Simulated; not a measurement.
## Twisted 2H-MoSe2/1T-TaS2 bilayer, 87.80° (78 atoms): a reference run and its variants

The cell holds 78 atoms: 13 Mo, 26 Se, 13 Ta and 26 S. Its edges and angles: a = 11.989 Å, b = 11.989 Å, c = 21.570 Å, α = 90.0°, β = 90.0°, γ = 120.0°. It derives from MoSe2 and TaS2. 2H-MoSe2 (a = 3.29 Å) under 1T-TaS2 (a = 3.36 Å), bilayer, commensurate cell of 13 unit cells a layer, twist 87.80 deg, both strained to the mean lattice constant; facing planes 3.17 Å apart; 12 Å of vacuum; layers as built, displaced by a Gaussian of 0.01 Å. Regions: layer 1, 39 atoms (13 Mo and 26 Se); layer 2, 39 atoms (13 Ta and 26 S). Vacuum lies along c.

Geometry: as built.

Reference run: Kohn-Sham DFT, PBE+D4, PAW (set soft_2, large core), plane waves, cutoff 420 eV, Γ point, fermi-dirac smearing of 0.05 eV.

```
r.m.s. force component : 0.1919 eV/Å
SCF cycles             : 23
time                   : 1.8 min on 4 threads of Arm Neoverse V2, shared host
```

Variants, in no order:
A. k-mesh 2×2×1
B. cutoff 250 eV
C. cutoff 500 eV
D. isolated slab (cell lengthened by the program)

Q: Order the variants from the smallest to the largest r.m.s. change of the forces.

C, D, B, A.

```tsv
variant	Δ force, r.m.s. (meV/Å)	share of r.m.s. force (%)
C. cutoff 500 eV	0.251	0.131
D. isolated slab (cell lengthened by the program)	1.88	0.977
B. cutoff 250 eV	12.5	6.49
A. k-mesh 2×2×1	35.9	18.7
```

The slab bears a dipole and has periodic images along its normal, so a spurious field crosses the vacuum. The electron count is odd and the run has no spin polarisation, so levels at the top are partly filled by construction.

[Logs are printed without paths, hosts, clocks, repeated set-up lines and the standing remarks that a program may print on its own settings, such as how far it seeks lower states.]

[Hosts, paths, dates, database ids (printed as entryN), source tags and the programs' standing remarks are cut or masked in the printed files.]
